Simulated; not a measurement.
# Stack of 2H-CrTe2 under F-SiSi-F chair, unshifted in a perpendicular field

Wanted: the out-of-plane response of the stack of 2H-CrTe2 under F-SiSi-F chair, unshifted. A positive field points along +c.

Main program and level: unnamed code; plane-wave DFT, PBE-D3(BJ), built-in PAW, in the first sound run; inputs show where later runs differ.

**1. Set-up**

The cell holds 7 atoms: 2 Te, 1 Cr, 2 F and 2 Si. Its edges and angles: a = 3.676 Å, b = 3.676 Å, c = 51.555 Å, α = 90.0°, β = 90.0°, γ = 120.0°. Regions: layer 1: 2H-CrTe2, 3 atoms (2 Te and 1 Cr); layer 2: F-SiSi-F chair, 4 atoms (2 F and 2 Si). Vacuum lies along c.

**2. Relaxing the slab**

The starting cell is a guess, so the in-plane lattice and the atoms are relaxed first, with the slab cut off from its images along the normal.

The input, input.yaml:

```yaml
crystal:
  lattice:
    - [3.6765, 0.0, 0.0]
    - [-1.83825, 3.183942397, 0.0]
    - [0.0, 0.0, 51.5553770009]
  atoms:
    - { symbol: Te, position: [0.3333333333, 0.6666666667, 0.4005401803] }
    - { symbol: Cr, position: [0.0, 0.0, 0.4311420029] }
    - { symbol: Te, position: [0.3333333333, 0.6666666667, 0.4617438254] }
    - { symbol: F, position: [0.6666666667, 0.3333333333, 0.5199336821] }
    - { symbol: Si, position: [0.6666666667, 0.3333333333, 0.5525200019] }
    - { symbol: Si, position: [0.3333333333, 0.6666666667, 0.5668734999] }
    - { symbol: F, position: [0.3333333333, 0.6666666667, 0.5994598197] }
  periodic: [true, true, false]
kpoints:
  mp_grid: { grid: [12, 12, 1] }
hamiltonian:
  xc: pbe
  dispersion: d3bj
scf:
  occupations: { method: fermi_dirac, width: 0.05 }
  convergence: { dr2_threshold: 1.0e-09 }
relax:
  f_tol: 0.004
  max_steps: 90
  cell: {}
output:
  write_potential: true
  write_density: true
  volumetric_format: npy
```

Command:

```console
dft run input.yaml --threads 4 --pin off --max-ram 6144MiB --backend cpu --events-out ev --progress --plain --runs-dir out
```

Numbers of over 12 decimals in the logs are rounded to 6 here.

Output:

```text
Warning: relax.cell: scf.convergence.dr2_threshold = 1e-9 eV is looser than the 1.7061506591e-10 eV advised for a relaxation that steers and ends on the stress (1e-10 eV for each atom of the cell: 7, times the square of relax.cell.stress_2d_tol = 0.05 N/m over 20.3 Å (the atoms' height at the walk's start and 5 Å past either face), 2.468e-2 GPa, over a crystal's default 0.05). What an SCF threshold leaves in a stress goes as its square root, and in the free energy as the threshold itself, and one threshold admits the most on a small cell: [figures from the program's tests cut] Set scf.convergence.dr2_threshold to 1.7061506591e-10 eV or tighter. [rest of the remark cut]
Engine: dft, x86_64-unknown-linux-gnu
Pseudopotentials: kind: paw
Pseudopotential: Te, paw, valence charge 16, recommended cutoff 420 eV (normal), Te.paw
Pseudopotential: Cr, paw, valence charge 14, recommended cutoff 420 eV (normal), Cr.paw
Pseudopotential: F, paw, valence charge 7, recommended cutoff 420 eV (normal), F.paw
Pseudopotential: Si, paw, valence charge 4, recommended cutoff 420 eV (normal), Si.paw
Functional definition: PBE
  parameter kappa = 0.804
  parameter beta = 0.066725
  exchange = pbe_x(kappa = kappa, mu = beta*pi^2/3)
  correlation = pbe_c(beta = beta)
Crystal: 7 atoms, lattice volume = 603.495 Å³
Basis set: ecut = 420 eV, 11765 PW (Γ), exchange–correlation on 50×50×720 points (8 copies of the dense FFT grid, shifted against one another)
Bands: 41, of which v1, the nominal top of the filled ones, is band 34 counted from 1 (33 counted from 0)
Symmetry: 6 space group operations
Space group: P3m1 (ITA 156), of the structure as read, at distance tolerance 8.5e-5 Å
k-points: 19 of 144 (time reversal used)
Non-local potential: Te, projectors of the file, l = 0: 2, l = 1: 2, l = 2: 2, l = 3: 2
Non-local potential: Cr, projectors of the file, l = 0: 3, l = 1: 2, l = 2: 3, l = 3: 1
Non-local potential: F, projectors of the file, l = 0: 2, l = 1: 2, l = 2: 1
Non-local potential: Si, projectors of the file, l = 0: 2, l = 1: 2, l = 2: 2
PAW form: soft (Blöchl's): semilocal exchange-correlation on the pseudo side does not see the compensation charge
PAW one-centre angular grid: Te, 590 points (default); XC on 64 Gauss nodes
PAW one-centre angular grid: Cr, 590 points (default); XC on 64 Gauss nodes
PAW one-centre angular grid: F, 110 points (default); XC on 64 Gauss nodes
PAW one-centre angular grid: Si, 110 points (default); XC on 64 Gauss nodes
Initial density: superposition of atomic densities (neutral atoms: chi_scale 0, normalization atom), corrected by the library's trained network
Initial wavefunctions: pseudopotential atomic-orbital guess
Functional: x = pbe(κ = 0.804, μ = 0.219515), c = pbe(β = 0.066725)
SCF iter   1: F=—  HF=-20228.598225 eV  |F-HF|=—  |Δ(HF+E_count)|=         —  Δρ=2.12e-3  dr2=3.88e-1  ethr=1.77e-3  ⟨swp⟩=18.9  Hψ=5559  notcnv=0  defer=3
preconditioner: auto → LDOS  [metal: Δε(μ)=0.063 eV  Ē_g=7.152 eV  σ=0.050 eV  W_gap=0.28  n_scr=30 (ndim 8)  ℏωp=9.1 eV  f_vac=0.742  D(μ)=1.22/eV (n_scr^D=8)  β→1.0]
SCF iter   2: F=—  HF=-20228.699816 eV  |F-HF|=—  |Δ(HF+E_count)|=   1.02e-1  Δρ=1.13e-2  dr2=1.87e0  ethr=5.71e-4  ⟨swp⟩=5.0  Hψ=1833  notcnv=0  defer=18  recentre
SCF iter   3: F=—  HF=-20228.582996 eV  |F-HF|=—  |Δ(HF+E_count)|=   1.17e-1  Δρ=1.54e-3  dr2=8.29e-2  ethr=5.71e-4  ⟨swp⟩=4.4  Hψ=1441  notcnv=0  defer=18
SCF iter   4: F=—  HF=-20228.579149 eV  |F-HF|=—  |Δ(HF+E_count)|=   3.85e-3  Δρ=7.73e-4  dr2=2.86e-2  ethr=1.22e-4  ⟨swp⟩=2.7  Hψ=1476  notcnv=0  defer=17
SCF iter   5: F=—  HF=-20228.577452 eV  |F-HF|=—  |Δ(HF+E_count)|=   1.70e-3  Δρ=3.55e-4  dr2=2.43e-3  ethr=4.21e-5  ⟨swp⟩=2.5  Hψ=1172  notcnv=0  defer=17
SCF iter   6: F=—  HF=-20228.577329 eV  |F-HF|=—  |Δ(HF+E_count)|=   1.23e-4  Δρ=1.79e-4  dr2=3.08e-4  ethr=3.57e-6  ⟨swp⟩=2.5  Hψ=1035  notcnv=0  defer=17
SCF iter   7: F=—  HF=-20228.577479 eV  |F-HF|=—  |Δ(HF+E_count)|=   1.50e-4  Δρ=8.15e-5  dr2=7.44e-5  ethr=4.53e-7  ⟨swp⟩=2.8  Hψ=1430  notcnv=0  defer=17
SCF iter   8: F=—  HF=-20228.577529 eV  |F-HF|=—  |Δ(HF+E_count)|=   5.03e-5  Δρ=2.97e-5  dr2=1.51e-5  ethr=1.09e-7  ⟨swp⟩=3.4  Hψ=1600  notcnv=0  defer=17
SCF iter   9: F=—  HF=-20228.577550 eV  |F-HF|=—  |Δ(HF+E_count)|=   2.03e-5  Δρ=1.51e-5  dr2=1.77e-6  ethr=2.22e-8  ⟨swp⟩=2.7  Hψ=1183  notcnv=0  defer=17
SCF iter  10: F=—  HF=-20228.577575 eV  |F-HF|=—  |Δ(HF+E_count)|=   2.53e-5  Δρ=4.54e-6  dr2=3.96e-7  ethr=2.60e-9  ⟨swp⟩=3.0  Hψ=1340  notcnv=0  defer=17
SCF iter  11: F=—  HF=-20228.577575 eV  |F-HF|=—  |Δ(HF+E_count)|=   7.08e-8  Δρ=1.53e-6  dr2=1.54e-8  ethr=5.82e-10  ⟨swp⟩=2.5  Hψ=1244  notcnv=0  defer=17
SCF iter  12: F=—  HF=-20228.577575 eV  |F-HF|=—  |Δ(HF+E_count)|=   1.56e-8  Δρ=6.54e-7  dr2=2.78e-9  ethr=2.27e-11  ⟨swp⟩=3.1  Hψ=1512  notcnv=0  defer=17
SCF iter  13: F=—  HF=-20228.577575 eV  |F-HF|=—  |Δ(HF+E_count)|=   1.78e-8  Δρ=3.80e-7  dr2=1.25e-9  ethr=1.47e-12  ⟨swp⟩=11.8  Hψ=5859  notcnv=0
SCF iter  14: F=-20228.577575 eV  HF=-20228.577575 eV  |F-HF|=4.30e-9  |Δ(HF+E_count)|=   5.02e-9  Δρ=1.05e-7  dr2=9.26e-11  ethr=1.47e-12  ⟨swp⟩=9.5  Hψ=4674  notcnv=0
SCF 1 converged in 14 iterations: F = -20228.577575 eV  dr2 = 9.26e-11
  greatest PAW one-centre occupation: 1.000 electrons in one spin orbital (limit 2), on the Cr atom at site 1 (counted from 0), in its partial waves of l = 0
relax step   1: F+E_penalty+E_count = -20228.57757497 eV  Δ(F+E_penalty+E_count) = +0.000e0 eV  max|allowed force component| = 2.021e0 eV/Å  Δτ_max = 0.0000 Å  P = +1.636 N/m  Ω = 603.495 Å³  fix = [c, alpha, beta]  reactions: c +0.000 N/m  (14 SCF iters, accepted)
Crystal: 7 atoms, lattice volume = 598.640 Å³
Basis set: ecut = 420 eV, 11609 PW (Γ), exchange–correlation on 50×50×720 points (8 copies of the dense FFT grid, shifted against one another)
Initial density: handed on by an earlier stage of this run
Initial wavefunctions: those handed on with the density
iter 1 solved again at ethr=7.09e-4 eV; its pass at ethr=3.10e-3 eV (dr2=4.82e-1 eV) is discarded
SCF iter   1: F=—  HF=-20228.611934 eV  |F-HF|=—  |Δ(HF+E_count)|=         —  Δρ=7.59e-3  dr2=4.83e-1  ethr=7.09e-4  ⟨swp⟩=2.1  Hψ=4959  notcnv=0
preconditioner: auto → LDOS  [metal: Δε(μ)=0.078 eV  Ē_g=7.153 eV  σ=0.050 eV  W_gap=0.33  n_scr=30 (ndim 8)  ℏωp=9.1 eV  f_vac=0.737  D(μ)=0.76/eV (n_scr^D=6)  β→1.0]
SCF iter   2: F=—  HF=-20229.424618 eV  |F-HF|=—  |Δ(HF+E_count)|=   8.13e-1  Δρ=4.01e-2  dr2=1.57e1  ethr=7.09e-4  ⟨swp⟩=4.5  Hψ=2551  notcnv=0  defer=4  recentre
[...]
relax step   4: F+E_penalty+E_count = -20228.73520396 eV  Δ(F+E_penalty+E_count) = -1.474e-2 eV  max|allowed force component| = 7.112e-2 eV/Å  Δτ_max = 0.0974 Å  P = -0.240 N/m  Ω = 601.657 Å³  energy of the carried Pulay correction = +5.709e-4 eV  fix = [c, alpha, beta]  reactions: c -0.000 N/m  (14 SCF iters, accepted)
[...]
relax step   5: F+E_penalty+E_count = -20228.73631683 eV  Δ(F+E_penalty+E_count) = -1.113e-3 eV  max|allowed force component| = 2.987e-2 eV/Å  Δτ_max = 0.0510 Å  P = -0.117 N/m  Ω = 601.042 Å³  energy of the carried Pulay correction = +7.623e-4 eV  fix = [c, alpha, beta]  reactions: c -0.000 N/m  (13 SCF iters, accepted)
[...]
relax step   6: F+E_penalty+E_count = -20228.73673459 eV  Δ(F+E_penalty+E_count) = -4.178e-4 eV  max|allowed force component| = 1.027e-2 eV/Å  Δτ_max = 0.0178 Å  P = -0.039 N/m  Ω = 600.542 Å³  energy of the carried Pulay correction = +9.179e-4 eV  fix = [c, alpha, beta]  reactions: c -0.000 N/m  (11 SCF iters, accepted)
[...]
relax step   7: F+E_penalty+E_count = -20228.73683743 eV  Δ(F+E_penalty+E_count) = -1.028e-4 eV  max|allowed force component| = 2.415e-3 eV/Å  Δτ_max = 0.0016 Å  P = -0.009 N/m  Ω = 600.262 Å³  energy of the carried Pulay correction = +1.005e-3 eV  fix = [c, alpha, beta]  reactions: c -0.000 N/m  (8 SCF iters, accepted)
Initial wavefunctions: pseudopotential atomic-orbital guess (no wavefunctions were taken with the density)
iter 1 solved again at ethr=3.00e-6 eV; its pass at ethr=3.10e-3 eV (dr2=2.04e-3 eV) is discarded
SCF iter   1: F=—  HF=-20228.735881 eV  |F-HF|=—  |Δ(HF+E_count)|=         —  Δρ=1.65e-5  dr2=3.31e-7  ethr=3.00e-6  ⟨swp⟩=4.4  Hψ=7798  notcnv=0
eigensolver tolerance schedule: the retry pair's looser diagonalisation over-reported the residual by 6163.25 of it (diagonalisation noise at an unbounded share of the residual, at the tolerance the schedule requests for it); recorded, not acted on — ethr = c·dr2/N_el stays at c = 1.0e-1
preconditioner: auto → LDOS  [insulator: Δε(μ)=0.201 eV  Ē_g=7.373 eV  σ=0.050 eV  W_gap=0.73  n_scr=30 (ndim 8)  ℏωp=9.1 eV  f_vac=0.744  D(μ)=0.29/eV (n_scr^D=4)  ε∞_Penn≈2.5  β→1.0]
SCF iter   2: F=—  HF=-20228.735902 eV  |F-HF|=—  |Δ(HF+E_count)|=   2.11e-5  Δρ=1.23e-5  dr2=1.74e-6  ethr=4.87e-10  ⟨swp⟩=5.7  Hψ=2842  notcnv=0
SCF iter   3: F=—  HF=-20228.735902 eV  |F-HF|=—  |Δ(HF+E_count)|=   3.29e-7  Δρ=3.10e-5  dr2=9.92e-6  ethr=4.87e-10  ⟨swp⟩=3.4  Hψ=1680  notcnv=0  recentre
SCF iter   4: F=—  HF=-20228.735902 eV  |F-HF|=—  |Δ(HF+E_count)|=   5.15e-7  Δρ=6.00e-6  dr2=3.92e-7  ethr=4.87e-10  ⟨swp⟩=3.4  Hψ=1624  notcnv=0
SCF iter   5: F=—  HF=-20228.735902 eV  |F-HF|=—  |Δ(HF+E_count)|=   1.54e-8  Δρ=2.18e-6  dr2=1.88e-7  ethr=4.87e-10  ⟨swp⟩=2.6  Hψ=974  notcnv=0
SCF iter   6: F=—  HF=-20228.735902 eV  |F-HF|=—  |Δ(HF+E_count)|=   9.16e-9  Δρ=1.11e-6  dr2=1.01e-8  ethr=2.76e-10  ⟨swp⟩=2.8  Hψ=1112  notcnv=0
SCF iter   7: F=—  HF=-20228.735902 eV  |F-HF|=—  |Δ(HF+E_count)|=  1.31e-10  Δρ=4.19e-7  dr2=1.05e-9  ethr=1.48e-11  ⟨swp⟩=3.3  Hψ=1317  notcnv=0
SCF iter   8: F=-20228.735902 eV  HF=-20228.735902 eV  |F-HF|=3.17e-10  |Δ(HF+E_count)|=  5.38e-10  Δρ=1.38e-7  dr2=9.38e-11  ethr=1.47e-12  ⟨swp⟩=14.5  Hψ=5862  notcnv=0
SCF 8 converged in 8 iterations: F = -20228.735902 eV  dr2 = 9.38e-11
relax step   8: F+E_penalty+E_count = -20228.73590186 eV  Δ(F+E_penalty+E_count) = +9.356e-4 eV  max|allowed force component| = 2.412e-3 eV/Å  Δτ_max = 0.0000 Å  P = -0.035 N/m  Ω = 600.262 Å³  fix = [c, alpha, beta]  reactions: c -0.000 N/m  stress off target by 3.45e-2 N/m on what of the cell is left free  SCF on the basis re-selected at this cell (its energy is not comparable with the rows above)  (8 SCF iters)
basis re-selected at this cell: Δ(F+E_penalty+E_count) = +9.356e-4 eV, ΔP = -0.025 N/m vs the last step (what re-selecting the basis moved, of the pressure what is left beyond the Pulay correction that the steps carried, after the strain that the cell walked since its last selection, with what the two solves' SCF thresholds leave and, on support functions, any second-order correction that the steps lacked; it is no m [...]
WARN: The output density's exchange-correlation potential varies sharply where the density is thin. Do not read a vacuum level from v_tot or v_xc, or from such a field of the output density. On a cell that repeats whose density bears no net charge and no dipole along the vacuum's axis use v_es (v_loc + v_h of the components); under efield.dipole_correction with no amplitude use v_es + v_field, which holds any externa [...]
SCF converged after 8 iterations
Free energy (F): -20228.735902 eV
Harris-Foulkes:  -20228.735902 eV  (|F-HF|=3.17e-10)
Internal energy: -20228.732410 eV  (E = F + TS)
E sigma→0 (E₀):  -20228.734156 eV
Entropy (-TS):   -0.003492 eV (-0.499 meV/atom)
Fermi energy:    -5.427256 eV
--- Per-component energies (eV) ---
  E_band       = -1789.726667
  E_kinetic    = 1202.499578
  E_local      = -333460.041005  (includes V_loc(G=0)·N_el)
  E_nonlocal   = -341.744178
  E_hartree    = 166316.059000
  E_xc         = -657.954238
  E_vxc        = -683.967851  (∫ρ·V_xc dr)
  E_paw        = -11947.787386  (= ΣΔE_a)
  E_vpaw       = -1138.597620  (= ΣTr[D̂ρ^β])
  E_aug_tail   = 0.004140  (compensation charges beyond the density's cutoff)
  E_ewald      = 158661.991716
  E_disp       = -1.760038  (pairwise vdW)
  E_smearing   = -0.003492  (= −TS)
  E_closure    = -0.000000  (closes the sum)
  Σ components = -20228.735902   (vs F -20228.735902, Δ=0.00e0)
--- Forces (eV/Å), atoms counted from 1 ---
  atom   1  Te    -0.00000000    -0.00000000    -0.00149232
  atom   2  Cr     0.00000000     0.00000000     0.00241197
  atom   3  Te     0.00000000    -0.00000000    -0.00083389
  atom   4  F      0.00000000     0.00000000    -0.00123137
  atom   5  Si     0.00000000     0.00000000    -0.00218658
  atom   6  Si     0.00000000    -0.00000000     0.00161904
  atom   7  F      0.00000000    -0.00000000     0.00171337
  max |Σ_I F_I| component: 2.18e-7 eV/Å
--- 2D stress c σ (N/m, compression-positive) ---
       -0.034516      -0.000000      -0.000000
       -0.000000      -0.034516      -0.000000
       -0.000000      -0.000000      -0.000000
  P = ½ c Tr σ = -0.0345 N/m
--- Band table (eV; the first three rows and the last of 19) ---
  k-point 0: bands = [... 30 lower, -6.3422, -5.6944, -5.5594, -5.5594, -5.3583, -3.0279, -3.0279, -2.9836, ... 3 higher]
  k-point 1: bands = [... 30 lower, -6.2668, -6.1518, -5.7338, -5.5901, -5.2308, -3.4581, -3.3679, -3.2104, ... 3 higher]
  k-point 2: bands = [... 30 lower, -6.6411, -6.1113, -6.0914, -5.6720, -5.0364, -4.1112, -3.8998, -3.6575, ... 3 higher]
  k-point 18: bands = [... 30 lower, -8.4031, -8.3346, -6.4969, -5.6783, -5.2798, -4.4126, -4.0767, -2.7892, ... 3 higher]
  the weakly bound empty levels are not read free of the cell's end (no_gap_told)
--- Relaxed structure (7 steps of the walk, 6 accepted, 1 SCFs on fresh bases) ---
  F+E_penalty+E_count = -20228.73590186 eV   max|allowed force component| = 2.412e-3 eV/Å   (the final SCF, on the basis selected at the relaxed cell)
  cell:  # Å, volume = 600.2623 Å³
    - [3.666640, 0, 0]
    - [-1.833320, 3.175403, 0]
    - [0, 0, 51.5553770009]
  atoms:
    - { symbol: Te, position: [0.333333, 0.666667, 0.402065] }
    - { symbol: Cr, position: [-4.3135110580981255e-17, -5.2867763078234654e-17, 0.433998] }
    - { symbol: Te, position: [0.333333, 0.666667, 0.465675] }
    - { symbol: F, position: [0.666667, 0.333333, 0.518086] }
    - { symbol: Si, position: [0.666667, 0.333333, 0.549753] }
    - { symbol: Si, position: [0.333333, 0.666667, 0.565609] }
    - { symbol: F, position: [0.333333, 0.666667, 0.597027] }
```

Wall time 1.9 min (4 threads of Intel Xeon Platinum 8375C at 2.90GHz (Ice Lake), shared host); peak memory 1.3 GiB.

Relaxation path:

```csv
step,energy less that of the first step (eV),largest force component (eV/Å),volume (Å³)
1,0.0000,2.0211,603.50
2,0.0031,1.1250,598.64
3,-0.1429,0.4475,604.38
4,-0.1576,0.0711,601.66
5,-0.1587,0.0299,601.04
6,-0.1592,0.0103,600.54
7,-0.1593,0.0024,600.26
8*,-0.1583,0.0024,600.26
```

Relaxation steps marked * repeat the geometry before them on a plane-wave basis chosen anew for their cell, so energy and pressure can jump there. Relaxation step 2 was tried and not accepted.

Forces are held to the 6 operations that the run works with; a distortion that breaks them can't arise in this run.

```csv
cell as run,before,after,change
a (Å),3.676,3.667,-0.3 %
b (Å),3.676,3.667,-0.3 %
```

The atoms that moved most (Å, along periodic axes as changes of fractional coordinates times the final cell, across vacuum about the mean position):

```csv
atom,dx,dy,dz,length
Te3,0.000,0.000,0.203,0.203
Cr2,0.000,0.000,0.147,0.147
Si5,0.000,0.000,-0.143,0.143
F7,0.000,0.000,-0.125,0.125
F4,0.000,0.000,-0.095,0.095
Te1,0.000,0.000,0.079,0.079
Si6,0.000,0.000,-0.065,0.065
```

Numbers from this step:

```yaml
energy_at_zero_smearing: -20228.7342 eV
```

The lattice constant a goes from 3.676 to 3.667 Å.

[end of part 1 of 4]

[Logs are printed without paths, hosts, clocks, repeated set-up lines and the standing remarks that a program may print on its own settings, such as how far it seeks lower states.]

[Hosts, paths, dates, database ids (printed as entryN), source tags and the programs' standing remarks are cut or masked in the printed files.]

[Maps of the electrostatic potential energy from the program leave out the sawtooth potential of an applied field or a dipole correction, so their vacuum need not be flat; planar profiles and work functions include it.]
